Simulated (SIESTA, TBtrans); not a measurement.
# Transport through 3 layers of MgO(001) between Fe (100) leads (relaxed at zero bias, lead layers held), part 4 of 4

A study of how the conductance of 3 layers of MgO(001) between Fe (100) leads (relaxed at zero bias, lead layers held) changes with the level of theory. The current runs along the third cell vector; the first and last atoms are layers of the leads.

SIESTA 5.4.2 and TBtrans 5.4.2; PBE, numerical atomic orbitals (DZP), PseudoDojo norm-conserving files converted to PSML; other levels are named step by step (the session's first sound run).

So far, conductance (G₀): step 5 (T(E) at 0 V, case PBE, DZP, periodic) 0.00823.

## (7) T(E) at 0 V, case basis SZP

This step: PBE, numerical atomic orbitals (SZP), PseudoDojo norm-conserving files converted to PSML; Hamiltonian of the periodic cell between leads' self-energies (TBtrans 5.4.2).

TBT.fdf reads:

```
TS.Voltage 0 eV
TBT.HS DEV.TSHS
%block TBT.k
  18 0 0 0.0
  0 18 0 0.0
  0 0 1 0.0
%endblock TBT.k
%block TBT.Contour.line
  from -1.02 eV to 1.02 eV
  delta 0.04 eV
  method mid-rule
%endblock TBT.Contour.line
TBT.T.Bulk true
TBT.DOS.Gf true
TBT.T.Eig 0
TBT.Elecs.Eta 0.0001 eV
%include DEV.fdf
```

On the command line:

```sh
$ OMP_NUM_THREADS=1 mpirun -n 4 tbtrans TBT.fdf > szp.tbt0.out
```

Log:

```text
[set-up: chosen lines alone; mixer, timer, moment and ruler lines and repeats of a warning are left out throughout]
                           *  WELCOME TO TBtrans  *
reinit: Reading from file TBT.fdf
reinit: System Label: DEV
tbt: Number of transport k-points = 164
tbt: Electronic temperature (reference)             =  300.0000 K
tbt: No applied bias
tbt:           >> Electrodes <<
tbt: >> Left
tbt:   Chemical shift                               =    0.000000 eV
tbt:   Electronic temperature                       =  300.000000 K
[...]
Left principal cell is perfect!
 Right principal cell is perfect!
Region (11): [A]-device
  [ 7 -- 17 ]
  [ 1 -- 6 ]
  [ 18 -- 23 ]
  [ 14 -- 17 ]
Region (3): [TRI] device region
tbt: [memory] sum of electrode and sparse: 6.460 MB
tbt: Estimated file size of DEV.TBT_UP.nc: 8.784 MB
[...]
Currents (ensure entire Fermi function window):
Left -> Right, V [V] / I [A]:  0.00000     V /  0.00000     A
Left -> Right, V [V] / P [W]:  0.00000     V /  0.00000     W
[...]
tbt: Estimated file size of DEV.TBT_DN.nc: 8.784 MB
[...]
Currents (ensure entire Fermi function window):
Left -> Right, V [V] / I [A]:  0.00000     V /  0.00000     A
Left -> Right, V [V] / P [W]:  0.00000     V /  0.00000     W
```

It took 3.4 min on 4 MPI ranks of Arm Neoverse V1, shared host; peak memory 0.27 GiB.

Numbers from this step:

| Item | Value |
| --- | --- |
| transmission of spin up | 0.01701 |
| transmission of spin down | 0.001987 |
| open channels, spin up | 2.095 |
| open channels, spin down | 0.7090 |
| conductance | 0.01249 G₀ |
| conductance per area | 1.18e13 S/m² |

Each spin. Table of transmission by energy, zero at the Fermi level:

```csv
energy (eV),up,down
-1.000,0.0150,0.00286
-0.960,0.0166,0.00279
-0.880,0.0186,0.00290
-0.840,0.0186,0.00313
-0.800,0.0186,0.00339
-0.720,0.0187,0.00193
-0.680,0.0187,0.00172
-0.640,0.0188,0.00209
-0.560,0.0182,0.00157
-0.520,0.0179,0.00156
-0.440,0.0176,0.00108
-0.400,0.0175,9.8e-4
-0.360,0.0174,8.7e-4
-0.280,0.0172,4.6e-4
-0.240,0.0171,2.8e-4
-0.200,0.0170,1.9e-4
-0.120,0.0169,1.0e-4
-0.080,0.0169,8.7e-5
-0.040,0.0168,1.4e-4
0.000,0.0170,0.00199
0.040,0.0168,0.0332
0.080,0.0168,0.00986
0.120,0.0168,0.00310
0.200,0.0169,5.4e-5
0.240,0.0169,4.8e-5
0.280,0.0170,4.9e-5
0.360,0.0171,6.2e-5
0.400,0.0172,7.9e-5
0.440,0.0173,9.8e-5
0.520,0.0174,1.5e-4
0.560,0.0174,1.9e-4
0.640,0.0175,4.2e-4
0.680,0.0177,7.6e-4
0.720,0.0177,0.00103
0.800,0.0178,0.00157
0.840,0.0179,0.00199
0.880,0.0180,0.00379
0.960,0.0182,0.0108
1.000,0.0183,0.0165
```

The conductance is 0.0125 G0, 1.5 times that of the case PBE, DZP, periodic. That is a thermal mean; T at the Fermi level itself gives 0.00950 G0, and T(E) is not smooth near it. Per area that is a resistance of 0.0849 Ω µm².

## (8) Levels compared

This step: transmission of one junction over levels of basis, functional and code, with cost (SIESTA post-processed).

The levels are set side by side. They share one geometry, unless a row names other leads, so they differ by the settings that each row names.

Times from shared hosts. Ladder, by row:

```csv
level,program,"T at E_F, sum over listed spins",conductance (G0),r.m.s. of T(E) from the first row,"core-minutes, all zero-bias steps"
"PBE, DZP, periodic",TBtrans,0.01426,0.008227,0,90.23
basis SZP,TBtrans,0.019,0.01249,0.006284,38.28
```

1e-10 stands for smaller values and for energies where a level's lead has no channel. Transmission against energy, zero at the Fermi level:

```csv
energy (eV),"PBE, DZP, periodic",basis SZP
-1.000,0.0122,0.0178
-0.920,0.0142,0.0206
-0.880,0.0148,0.0215
-0.800,0.0152,0.0220
-0.720,0.0158,0.0206
-0.640,0.0157,0.0209
-0.600,0.0152,0.0201
-0.520,0.0152,0.0195
-0.440,0.0148,0.0187
-0.360,0.0147,0.0183
-0.320,0.0145,0.0179
-0.240,0.0143,0.0174
-0.160,0.0142,0.0171
-0.120,0.0142,0.0170
-0.040,0.0141,0.0170
0.000,0.0143,0.0190
0.040,0.0232,0.0500
0.120,0.0258,0.0199
0.160,0.0140,0.0170
0.240,0.0139,0.0169
0.320,0.0139,0.0171
0.360,0.0139,0.0172
0.440,0.0140,0.0174
0.520,0.0142,0.0176
0.600,0.0143,0.0177
0.640,0.0144,0.0179
0.720,0.0157,0.0188
0.800,0.0156,0.0193
0.880,0.0162,0.0218
0.920,0.0178,0.0233
1.000,0.0190,0.0348
```

## (9) Outcome

| Property | Result |
| --- | --- |
| conductance, PBE, DZP, periodic | 0.00823 G₀ |
| conductance, basis SZP | 0.0125 G₀ |
| largest force component left on a free atom in the relaxation shown, at its settings | 0.0993 eV/Å |

**Reading.** The conductance is 0.00823 G0 by PBE, DZP, periodic and spans 0.00823 (PBE, DZP, periodic) to 0.0125 G0 (basis SZP) over the 2 levels of the ladder counted here; side tests aren't counted. So the choice matters moderately. In the case PBE, DZP, periodic the junction passes 0.59 % of what the lead's channels allow. Its spin polarisation (up − down)/(up + down) at the Fermi level is 95 %, and it runs from 19 to 97 % within 0.08 eV. Among rungs that give a conductance the cost spans 38 to 90 core-minutes on shared hosts, where costs within about 30 % count as alike and the number of cycles enters too; no other level comes within 10 % of the conductance by PBE, DZP, periodic. In the case basis SZP T(E), summed over spins, doesn't run one way near the Fermi level; it lies from 0.017 to 0.050 within 0.08 eV. The transverse mesh and the energy step were not refined, so the conductance is not shown to be converged. The barrier is strained to the lead's lattice, with one termination and registry; semilocal functionals give it too small a gap. Of the session's 8 records, 1 is not shown: repeated electrode runs and relaxations, cycles of the same form as earlier ones, some side tests of settings, or summaries that rest on unsound runs.

[Logs are printed without paths, hosts, clocks, repeated set-up lines and the standing remarks that a program may print on its own settings, such as how far it seeks lower states.]

[Hosts, paths, dates, database ids (printed as entryN), source tags and the programs' standing remarks are cut or masked in the printed files.]

[The hand estimate by Mott's formula is printed only where it lies within 25 % of the full integral.]
